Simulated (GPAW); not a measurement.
# BeNi (Pm-3m): the Be K absorption edge

What does one-electron theory with a core hole give for the Be K edge of BeNi (Pm-3m)?

Main program and level: GPAW 26.7.0; X-ray absorption from dipole matrix elements to empty bands, plane-wave PAW LDA.

### 1. Starting point

It takes space group Pm-3m (No. 221, cubic). Conventional cell: a = 2.587 Å, b = 2.587 Å, c = 2.587 Å, α = 90.00°, β = 90.00°, γ = 90.00°. Ni has 8 Be at 2.24 Å nearest. Be has 8 Ni at 2.24 Å nearest. Farther neighbours are not listed.

As a file:

```xyz
2
Lattice="2.5870 0.0000 0.0000 0.0000 2.5870 0.0000 0.0000 0.0000 2.5870" Properties=species:S:1:pos:R:3 pbc="T T T"
Ni    1.2935    1.2935    1.2935
Be    0.0000    0.0000    0.0000
```

### 2. The field without a hole

A plain self-consistent run shows whether there is a gap and which moments survive; both decide the set-up of the core-hole run.

The input, scf.py:

```python
import numpy as np
from ase import Atoms
from ase.parallel import parprint, paropen
from gpaw import GPAW, PW, FermiDirac, Mixer, MixerDif, setup_paths
from gpaw.test import gen
setup_paths.insert(0, '.')
gen('Be', name='nch1s', xcname='LDA', corehole=(1, 0, 0), write_xml=True)
from gpaw.mpi import world
world.barrier()

atoms = Atoms('NiBe',
    cell=[[2.58699959, 0, 0],
     [0, 2.58699959, 0],
     [0, 0, 2.58699959]],
    scaled_positions=[[0.5, 0.5, 0.5],
     [0, 0, 0]],
    magmoms=[2.0, 0.0],
    pbc=True)
atoms.calc = calc = GPAW(legacy_gpaw=True, mode=PW(430, force_complex_dtype=True), xc='LDA', setups={1: 'nch1s'},
    kpts={'size': (9, 9, 9), 'gamma': True}, occupations=FermiDirac(0.05),
    charge=0, mixer=MixerDif(0.05, 8, 50), maxiter=150,
    convergence={'density': 0.0001, 'eigenstates': 1e-6}, txt='scf.txt')
energy = atoms.get_potential_energy() + calc.get_reference_energy()
ef = calc.get_fermi_level()
out = dict(energy=energy, fermi=ef, forces=atoms.get_forces().tolist(), magmoms=atoms.get_magnetic_moments().tolist())
parprint(f'all-electron energy {energy:.4f} eV, Fermi level {ef:.4f} eV')
ev = np.array([[calc.get_eigenvalues(k, s) for k in range(len(calc.get_ibz_k_points()))] for s in range(calc.get_number_of_spins())])
out['homo'], out['lumo'], out['counts'] = ev[ev < ef].max(), ev[ev > ef].min(), sorted(set((ev < ef).sum((0, 2)).tolist()))
out['filled'] = (ev[:, 0] < ef).sum(1).tolist()
import json
with paropen('out.json', 'w') as f:
    json.dump(out, f)
```

Run with:

```bash
$ OMP_NUM_THREADS=1 mpirun -n 4 gpaw python scf.py
```

Numbers of over 12 decimals in the logs are rounded to 6 here.

Output:

```text
Input parameters:
  convergence: {density: 0.0001,
                eigenstates: 1e-06}
  kpts: {gamma: True,
         size: (9, 9, 9)}
  maxiter: 150
  mixer: {backend: pulay,
          beta: 0.05,
          method: difference,
          nmaxold: 8,
          weight: 50}
  mode: {ecut: 430.0,
         force_complex_dtype: True,
         name: pw}
  occupations: {fixmagmom: False,
                name: fermi-dirac,
                width: 0.05}
  setups: {1: nch1s}

Initialize ...

[... PAW data sets ...]

Reference energy: -41693.784318  # eV

Spin-polarized calculation.
Initial magnetic moment: 2.000000

[... convergence settings ...]
Symmetries present (total): 48
  [... symmetry matrices ...]

729 k-points: 9 x 9 x 9 Monkhorst-Pack grid
35 k-points in the irreducible part of the Brillouin zone
       k-points in crystal coordinates                weights
   0:     0.00000000    0.00000000    0.00000000          1/729
   1:     0.11111111    0.00000000    0.00000000          6/729
   2:     0.11111111    0.11111111    0.00000000         12/729
   3:     0.11111111    0.11111111    0.11111111          8/729
   4:     0.22222222    0.00000000    0.00000000          6/729
   5:     0.22222222    0.11111111    0.00000000         24/729
   6:     0.22222222    0.11111111    0.11111111         24/729
   7:     0.22222222    0.22222222    0.00000000         12/729
   8:     0.22222222    0.22222222    0.11111111         24/729
   9:     0.22222222    0.22222222    0.22222222          8/729
          ...
  34:     0.44444444    0.44444444    0.44444444          8/729

Wave functions: Plane wave expansion
  Cutoff energy: 430.000 eV
  Number of coefficients (min, max): 337, 365
  Pulay-stress correction: 0.000000 eV/Ang^3 (de/decut=0.000000)
  Using FFTW library
  Wavefunction extrapolation:
    Improved wavefunction reuse through dual PAW basis

Occupation numbers: Fermi-Dirac:
  width: 0.0500  # eV

Eigensolver
   Davidson(niter=2)

Densities:
  Coarse grid: 14*14*14 grid
  Fine grid: 28*28*28 grid
  Total Charge: 0.000000

Density mixing:
  Method: difference
  Backend: pulay
  Linear mixing parameter: 0.05
  old densities: 8
  Width of damping distribution: 1.1
  Damping of long wavelength oscillations: 50

[... Hamiltonian set-up ...]
Number of atoms: 2
Number of atomic orbitals: 16
Number of bands in calculation: 16
Number of valence electrons: 18
Bands to converge: occupied

... initialized

Initializing position-dependent things.

Density initialized from atomic densities
Creating initial wave functions:
  16 bands from LCAO basis set

Positions:
   0 Ni     1.293500    1.293500    1.293500    ( 0.0000,  0.0000,  2.0000)
   1 Be     0.000000    0.000000    0.000000    ( 0.0000,  0.0000,  0.0000)

Unit cell:
           periodic     x           y           z      points  spacing
  1. axis:    yes    2.587000    0.000000    0.000000    14     0.1848
  2. axis:    yes    0.000000    2.587000    0.000000    14     0.1848
  3. axis:    yes    0.000000    0.000000    2.587000    14     0.1848

  Lengths:   2.587000   2.587000   2.587000
  Angles:   90.000000  90.000000  90.000000

Effective grid spacing dv^(1/3) = 0.1848

iter:   1   -12.950653                   +2.0030
iter:   2   -13.391092   -0.85  -1.87    +0.9762
iter:   3   -13.513951   -1.80  -1.89    +0.2253
iter:   4   -13.657026   -2.38  -1.83    +0.2241
iter:   5   -13.656748   -3.39  -2.21    +0.1412
iter:   6   -13.659098c  -4.16  -2.78    +0.0786
iter:   7   -13.659285c  -4.54  -3.09    +0.0362
iter:   8   -13.659105c  -5.34  -3.09    +0.0209
iter:   9   -13.659162c  -5.84  -3.89    -0.0017
iter:  10   -13.659150c  -6.76c -3.74    -0.0022
iter:  11   -13.659149c  -8.11c -4.90c   -0.0017

Converged after 11 iterations.

Dipole moment: (0.000000, 0.000000, -0.000000) |e|*Ang

Total magnetic moment: (0.000000, 0.000000, -0.001685)
Local magnetic moments:
   0 Ni ( 0.000000,  0.000000, -0.001813)
   1 Be ( 0.000000,  0.000000,  0.000004)

Energy contributions relative to reference atoms: (reference = -41693.784318)

Kinetic:         +8.254530
Potential:       -4.654665
External:        +0.000000
XC:             -17.334426
Entropy (-ST):   -0.009396
Local:           +0.080111
SIC:             +0.000000
--------------------------
Free energy:    -13.663847
Extrapolated:   -13.659149

Spin contamination: 0.000135 electrons
Showing only first 2 kpts
                      Up                     Down
 Kpt  Band  Eigenvalues  Occupancy  Eigenvalues  Occupancy
  0     7      7.28774    1.00000      7.28626    1.00000
  0     8      7.28774    1.00000      7.28626    1.00000
  0     9     15.45878    0.00000     15.45879    0.00000
  0    10     15.45878    0.00000     15.45879    0.00000

  1     7      7.13675    1.00000      7.13531    1.00000
  1     8      7.29894    1.00000      7.29745    1.00000
  1     9     14.13866    0.00000     14.13844    0.00000
  1    10     15.86127    0.00000     15.86124    0.00000

Fermi level: 8.69811

No gap
No difference between direct/indirect transitions

Forces in eV/Ang:
  0 Ni    0.00000    0.00000    0.00000
  1 Be    0.00000    0.00000    0.00000
Scalar-relativistic atomic LDA calculation for Be (Beryllium, Z=4)
Core hole in 1s state (1s occupation: 2.0)
300 radial gridpoints.
|------------------------------------------------|
|------------------------------------------------|
[... the atom generator's iteration count ...]

Energy contributions:
-------------------------
Kinetic:      +14.316614
XC:            -2.514724
Potential:    -26.251299
-------------------------
Total:        -14.449409

state      eigenvalue         ekin         rmax
-----------------------------------------------
1s^2.0 :    -3.856640     6.590816        0.269
2s^2.0 :    -0.205785     0.567491        2.042
2p^0.0 :    -0.077135     0.368156        2.282
-----------------------------------------------
(units: Bohr and Hartree)

Generating PAW setup
Kinetic energy of the core from tauc = 13.184401
Cutoffs:
rc(s)=1.500
rc(p)=1.500
rc(d)=1.500
rc(vbar)=1.350
rc(comp)=1.500
rc(nct)=1.500

Kinetic energy of the core states: 13.181632
Charge: 0.0
Core electrons: 2.0
Valence electrons: 2.0
Pseudo-core charge: 0.147398
Shape function alpha=4.444
Pseudo-electron charge 2.143853
state    eigenvalue         norm
--------------------------------
2s(2) :    -0.205785     0.998227
*s    :     0.794215
2p(0) :    -0.077135     0.989984
*p    :     0.922865
*d    :     0.000000
--------------------------------

Diagonalizing with gridspacing h=0.050

state   all-electron     PAW
-------------------------------
2s:      -0.205785    -0.205855
2p:      -0.077135    -0.077225
*d:                    0.040062
*f:                    0.071942
-------------------------------
all-electron energy -41707.4435 eV, Fermi level 8.6981 eV
```

Elapsed: 5.6 s, on 4 MPI ranks of Intel Xeon Platinum 8375C at 2.90GHz (Ice Lake), shared host; peak memory 0.19 GiB.

The mesh shows no gap, so the system is treated as a metal and the core electron is put at the Fermi level (neutral cell).

### 3. Spectrum without a core hole, Be atom 2

This cheap baseline ignores the attraction of the hole: it shows the absorber's empty states as they are in the ground state. The data set with a hole of occupation 0 only carries the core orbital.

The absorber has 8 Ni at 2.24 Å and 6 Be at 2.59 Å (cube and octahedron, as in bcc, site symmetry m-3m).

The input, xas.py:

```python
import numpy as np
from ase import Atoms
from ase.parallel import parprint, paropen
from gpaw import GPAW, PW, FermiDirac, Mixer, MixerDif, setup_paths
from gpaw.test import gen
setup_paths.insert(0, '.')
gen('Be', name='nch1s', xcname='LDA', corehole=(1, 0, 0), write_xml=True)
from gpaw.mpi import world
world.barrier()

atoms = Atoms('NiBe',
    cell=[[2.58699959, 0, 0],
     [0, 2.58699959, 0],
     [0, 0, 2.58699959]],
    scaled_positions=[[0.5, 0.5, 0.5],
     [0, 0, 0]],
    magmoms=[2.0, 0.0],
    pbc=True)
atoms.calc = calc = GPAW(legacy_gpaw=True, mode=PW(430, force_complex_dtype=True), xc='LDA', setups={1: 'nch1s'},
    kpts={'size': (13, 13, 13), 'gamma': True}, occupations=FermiDirac(0.1),
    charge=0, mixer=MixerDif(0.05, 8, 50), maxiter=150,
    convergence={'density': 0.0001, 'eigenstates': 1e-6}, txt='scf.txt')
energy = atoms.get_potential_energy() + calc.get_reference_energy()
ef = calc.get_fermi_level()
out = dict(energy=energy, fermi=ef, forces=atoms.get_forces().tolist(), magmoms=atoms.get_magnetic_moments().tolist())
parprint(f'all-electron energy {energy:.4f} eV, Fermi level {ef:.4f} eV')
ev = np.array([[calc.get_eigenvalues(k, s) for k in range(len(calc.get_ibz_k_points()))] for s in range(calc.get_number_of_spins())])
out['homo'], out['lumo'], out['counts'] = ev[ev < ef].max(), ev[ev > ef].min(), sorted(set((ev < ef).sum((0, 2)).tolist()))
out['filled'] = (ev[:, 0] < ef).sum(1).tolist()

from ase.units import Ha
from gpaw.xas import dipole_matrix_elements
nb = int(calc.get_number_of_electrons() / 2) + 19
top = nb
nscf = calc.fixed_density(kpts={'size': (9, 9, 9), 'gamma': True},
    convergence={'eigenstates': 1.0}, txt='nscf.txt')
nscf.diagonalize_full_hamiltonian(nbands=nb)
cell = atoms.cell.array
ops = [cell.T @ U.T @ np.linalg.inv(cell.T) for U in nscf.wfs.kd.symmetry.op_scc]
E = np.arange(-25, 34, 0.1)
fwhm = np.interp(E, [4, 25], [0.9, 3.5])
Y, X, zero, highest = 0, 0, 1e9, 1e9
for spin in range(nscf.get_number_of_spins()):
    wfs = nscf.wfs
    mine = wfs.bd.get_slice()  # this rank's bands
    A = dipole_matrix_elements(wfs.setups[1])
    eps = np.zeros((wfs.kd.nibzkpts, nb))
    d = np.zeros((3, A.shape[1], wfs.kd.nibzkpts, nb), complex)
    for kpt in wfs.kpt_u:
        if kpt.s == spin and 1 in kpt.P_ani:
            eps[kpt.k, mine] = kpt.eps_n * Ha
            d[:, :, kpt.k, mine] = (kpt.weight * wfs.nspins / 2) ** 0.5 * np.inner(A, kpt.P_ani[1])
    world.sum(eps)
    world.sum(d)
    T = np.einsum('amkn,bmkn->abkn', d, d.conj()).real
    T = sum(np.einsum('ai,ijkn,bj->abkn', R, T, R) for R in ops) / len(ops)
    empty = eps > ef
    zero, highest = min(zero, eps[empty].min()), min(highest, eps[:, top - 1].min())
    lines = [(eps, T, empty)] if spin == 0 else lines + [(eps, T, empty)]
for eps, T, empty in lines:
    f = np.einsum('aakn->akn', T).reshape(3, -1)
    x = eps.ravel() - zero
    w = np.interp(x, E, fwhm) / 2.35482
    g = np.exp(-0.5 * ((E[:, None] - x) / w) ** 2) / (w * (2 * np.pi) ** 0.5)
    Y = Y + (f * empty.ravel()) @ g.T
    X = X + (f * ~empty.ravel()) @ g.T
out.update(E=E.round(2).tolist(), xas=Y.tolist(), xes=X.tolist(), zero=zero, valid=highest - zero, nk=len(eps), nb=nb)
for i in range(0, len(E), 10):
    parprint(f'{E[i]:7.2f}', *(f'{v:10.3e}' for v in Y[:, i]))
import json
with paropen('out.json', 'w') as f:
    json.dump(out, f)
```

Run with:

```bash
$ OMP_NUM_THREADS=1 mpirun -n 4 gpaw python xas.py
```

Output:

```text
Input parameters:
  convergence: {density: 0.0001,
                eigenstates: 1e-06}
  kpts: {gamma: True,
         size: (13, 13, 13)}
  maxiter: 150
  mixer: {backend: pulay,
          beta: 0.05,
          method: difference,
          nmaxold: 8,
          weight: 50}
  mode: {ecut: 430.0,
         force_complex_dtype: True,
         name: pw}
  occupations: {fixmagmom: False,
                name: fermi-dirac,
[...]
2s:      -0.205785    -0.205855
2p:      -0.077135    -0.077225
*d:                    0.040062
*f:                    0.071942
-------------------------------
all-electron energy -41707.4493 eV, Fermi level 8.6023 eV
 -25.00 1.291e-250 1.291e-250 1.291e-250
 -24.00 7.220e-241 7.220e-241 7.220e-241
 -23.00 2.567e-231 2.567e-231 2.567e-231
 -22.00 5.801e-222 5.801e-222 5.801e-222
[...]
32.00  2.015e-03  2.015e-03  2.015e-03
  33.00  2.143e-03  2.143e-03  2.143e-03
[key lines of the parts left out:]
Converged after 9 iterations.
Dipole moment: (0.000000, 0.000000, 0.000000) |e|*Ang
Free energy:    -13.679591
Fermi level: 8.60231
```

Elapsed: 11 s, on 4 MPI ranks; peak memory 0.22 GiB; 44 s of CPU time.

The Be K spectrum, Be atom 2, no core hole (energy from the lowest empty level; intensity scaled to a mean of 1 over the first 20 eV):

| E (eV) | intensity |
| --- | --- |
| -2.0 | 0.00 |
| -1.5 | 0.00 |
| -1.0 | 0.01 |
| -0.5 | 0.11 |
| 0.0 | 0.39 |
| 0.5 | 0.45 |
| 1.0 | 0.63 |
| 1.5 | 0.61 |
| 2.0 | 0.39 |
| 2.5 | 0.42 |
| 3.0 | 0.52 |
| 3.5 | 0.43 |
| 4.0 | 0.23 |
| 4.5 | 0.22 |
| 5.0 | 0.45 |
| 5.5 | 0.87 |
| 6.0 | 1.15 |
| 6.5 | 1.22 |
| 7.0 | 1.21 |
| 7.5 | 1.34 |
| 8.0 | 1.49 |
| 8.5 | 1.53 |
| 9.0 | 1.64 |
| 9.5 | 1.96 |
| 10.0 | 2.26 |
| 10.5 | 2.37 |
| 11.0 | 2.26 |
| 11.5 | 1.87 |
| 12.0 | 1.33 |
| 12.5 | 0.91 |
| 13.0 | 0.69 |
| 13.5 | 0.61 |
| 14.0 | 0.58 |
| 14.5 | 0.59 |
| 15.0 | 0.64 |
| 15.5 | 0.72 |
| 16.0 | 0.81 |
| 16.5 | 0.89 |
| 17.0 | 0.93 |
| 17.5 | 0.94 |
| 18.0 | 0.96 |
| 18.5 | 0.99 |
| 19.0 | 1.03 |
| 19.5 | 1.06 |
| 20.0 | 1.06 |
| 20.5 | 1.03 |
| 21.0 | 0.98 |
| 21.5 | 0.93 |
| 22.0 | 0.89 |
| 22.5 | 0.85 |
| 23.0 | 0.83 |
| 23.5 | 0.81 |
| 24.0 | 0.79 |
| 24.5 | 0.76 |
| 25.0 | 0.73 |
| 25.5 | 0.70 |
| 26.0 | 0.67 |
| 26.5 | 0.65 |
| 27.0 | 0.63 |
| 27.5 | 0.62 |
| 28.0 | 0.61 |
| 28.5 | 0.61 |
| 29.0 | 0.63 |
| 29.5 | 0.66 |
| 30.0 | 0.70 |
| 30.5 | 0.74 |
| 31.0 | 0.79 |
| 31.5 | 0.83 |
| 32.0 | 0.86 |

Main maxima below 24 eV (height): 1.2 eV (0.68), 3.1 eV (0.53), 10.5 eV (2.37) and 19.8 eV (1.06). A K edge sees empty p states on the absorber.

The same matrix elements for filled bands give the Be K emission of Be atom 2 (ground-state approximation; energy from the lowest empty level, largest value 1):

| E (eV) | emission |
| --- | --- |
| -24.00 | 0.00 |
| -23.25 | 0.00 |
| -22.50 | 0.00 |
| -21.75 | 0.00 |
| -21.00 | 0.00 |
| -20.25 | 0.00 |
| -19.50 | 0.00 |
| -18.75 | 0.00 |
| -18.00 | 0.00 |
| -17.25 | 0.00 |
| -16.50 | 0.00 |
| -15.75 | 0.00 |
| -15.00 | 0.00 |
| -14.25 | 0.00 |
| -13.50 | 0.00 |
| -12.75 | 0.00 |
| -12.00 | 0.00 |
| -11.25 | 0.00 |
| -10.50 | 0.00 |
| -9.75 | 0.02 |
| -9.00 | 0.05 |
| -8.25 | 0.11 |
| -7.50 | 0.18 |
| -6.75 | 0.27 |
| -6.00 | 0.30 |
| -5.25 | 0.44 |
| -4.50 | 0.88 |
| -3.75 | 0.94 |
| -3.00 | 0.67 |
| -2.25 | 0.61 |
| -1.50 | 0.31 |
| -0.75 | 0.18 |
| 0.00 | 0.10 |
| 0.75 | 0.00 |
| 1.50 | 0.00 |
| 2.25 | 0.00 |
| 3.00 | 0.00 |

Emission maxima: -4.0 eV (1.00).

### 4. Reference energy of the supercell

The photon energy needs a difference of total energies, so the cell and mesh of the coming hole run are first run without a hole.

Changes to scf.py since step 2:

```diff
@@ -10,12 +10,28 @@
 
-atoms = Atoms('NiBe',
-    cell=[[2.58699959, 0, 0],
-     [0, 2.58699959, 0],
-     [0, 0, 2.58699959]],
-    scaled_positions=[[0.5, 0.5, 0.5],
-     [0, 0, 0]],
-    magmoms=[2.0, 0.0],
+atoms = Atoms('Ni9Be9',
+    cell=[[2.58699959, 0, 5.17399918],
+     [-5.17399918, 2.58699959, 0],
+     [0, -5.17399918, 2.58699959]],
+    scaled_positions=[[0.38888889, 0.94444444, 0.72222222],
+     [0.83333333, 0.16666667, 0.83333333],
+     [0.72222222, 0.61111111, 0.05555556],
+     [0.61111111, 0.05555556, 0.27777778],
+     [0.27777778, 0.38888889, 0.94444444],
+     [0.5, 0.5, 0.5],
+     [0.16666667, 0.83333333, 0.16666667],
+     [0.05555556, 0.27777778, 0.38888889],
+     [0.94444444, 0.72222222, 0.61111111],
+     [0, 0, 0],
+     [0.44444444, 0.22222222, 0.11111111],
+     [0.33333333, 0.66666667, 0.33333333],
+     [0.22222222, 0.11111111, 0.55555556],
+     [0.88888889, 0.44444444, 0.22222222],
+     [0.11111111, 0.55555556, 0.77777778],
+     [0.77777778, 0.88888889, 0.44444444],
+     [0.66666667, 0.33333333, 0.66666667],
+     [0.55555556, 0.77777778, 0.88888889]],
+    magmoms=[2.0, 2.0, 2.0, 2.0, 2.0, 2.0, 2.0, 2.0, 2.0, 0.0, 0.0, 0.0, 0.0, 0.0, 0.0, 0.0, 0.0, 0.0],
     pbc=True)
-atoms.calc = calc = GPAW(legacy_gpaw=True, mode=PW(430, force_complex_dtype=True), xc='LDA', setups={1: 'nch1s'},
-    kpts={'size': (9, 9, 9), 'gamma': True}, occupations=FermiDirac(0.05),
+atoms.calc = calc = GPAW(legacy_gpaw=True, mode=PW(430, force_complex_dtype=True), xc='LDA', setups={9: 'nch1s'},
+    kpts={'size': (4, 4, 4), 'gamma': True}, occupations=FermiDirac(0.1),
     charge=0, mixer=MixerDif(0.05, 8, 50), maxiter=150,
```

Run with:

```bash
$ OMP_NUM_THREADS=1 mpirun -n 4 gpaw python scf.py
```

Output:

```text
Input parameters:
  convergence: {density: 0.0001,
                eigenstates: 1e-06}
  kpts: {gamma: True,
         size: (4, 4, 4)}
  maxiter: 150
  mixer: {backend: pulay,
          beta: 0.05,
          method: difference,
          nmaxold: 8,
          weight: 50}
  mode: {ecut: 430.0,
         force_complex_dtype: True,
         name: pw}
  occupations: {fixmagmom: False,
                name: fermi-dirac,
[...]
2s(2) :    -0.205785     0.998227
*s    :     0.794215
2p(0) :    -0.077135     0.989984
*p    :     0.922865
*d    :     0.000000
--------------------------------

Diagonalizing with gridspacing h=0.050

state   all-electron     PAW
-------------------------------
2s:      -0.205785    -0.205855
2p:      -0.077135    -0.077225
*d:                    0.040062
*f:                    0.071942
-------------------------------
all-electron energy -375366.6618 eV, Fermi level 8.5894 eV
[key lines of the parts left out:]
Converged after 13 iterations.
Dipole moment: (0.000000, -0.000000, -0.000000) |e|*Ang
Free energy:   -122.733497
Fermi level: 8.58945
```

The job ended after 82 s (4 MPI ranks; peak memory 0.45 GiB).

Reference energy: -375366.662 eV with the cores included.

[end of part 1 of 2]

[Banner, clock and machine lines of the logs are left out without a mark of their own.]

[Logs are printed without paths, hosts, clocks, repeated set-up lines and the standing remarks that a program may print on its own settings, such as how far it seeks lower states.]

[Hosts, paths, dates, database ids (printed as entryN), source tags and the programs' standing remarks are cut or masked in the printed files.]

[Lists of maxima count a maximum above −3 eV only where it reaches 4 % of the highest in the window and stands out from its surroundings by 2 % of it (1.5 % where it reaches 55 %); shoulders and weaker maxima are passed over, and of the rest the first, up to two pre-edge ones and the few strongest are named.]
